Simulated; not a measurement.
```cif
data_bati3ni
_symmetry_space_group_name_H-M 'I4mm'
_symmetry_Int_Tables_number 107
_cell_length_a 4.2575
_cell_length_b 4.2575
_cell_length_c 11.8975
_cell_angle_alpha 90.000
_cell_angle_beta 90.000
_cell_angle_gamma 90.000
_cell_volume 215.66
loop_
_atom_site_label
_atom_site_type_symbol
_atom_site_symmetry_multiplicity
_atom_site_Wyckoff_symbol
_atom_site_fract_x
_atom_site_fract_y
_atom_site_fract_z
_atom_site_occupancy
Ba1 Ba 2 a 0.50000 0.50000 0.49620 1
Ni1 Ni 2 a 0.50000 0.50000 0.12052 1
Ti1 Ti 2 a 0.00000 0.00000 0.38962 1
Ti2 Ti 4 b 0.50000 0.00000 0.23833 1
_calc_subject 'A hypothetical structure for BaTi3Ni'
_calc_method 'DFT, PBE, plane-wave PAW, files of the set soft_1, scalar-relativistic, ferromagnetic start, cell and ions relaxed at zero pressure; PAW set soft_1'
_calc_program 'unnamed code'
_calc_settings 'cutoff 420 eV, 9×9×9 k-mesh, Fermi-Dirac occupations, smearing width 0.05 eV, collinear spin, PAW set soft 1, starting moments 0 1 1 1 1 μB'
_calc_cost '1 run, 5.3 min in all on 4 threads of Arm Neoverse V2, shared host (the runs of this entry)'
_calc_notes 'The program’s warnings: seeded moment not kept. Spin-orbit coupling is left out, which can matter for elements this heavy.'
_calc_space_group_relaxed 'I4mm'
_calc_conventional_cell 'a = 4.258, b = 4.258, c = 11.898 Å; α = 90.0°, β = 90.0°, γ = 90.0°'
_calc_volume_per_atom '21.57 Å³ (guess 19.27)'
_calc_total_moment '0.00 μB in the cell of 5 atoms'
```

[Logs are printed without paths, hosts, clocks, repeated set-up lines and the standing remarks that a program may print on its own settings, such as how far it seeks lower states.]

[Hosts, paths, dates, database ids (printed as entryN), source tags and the programs' standing remarks are cut or masked in the printed files.]
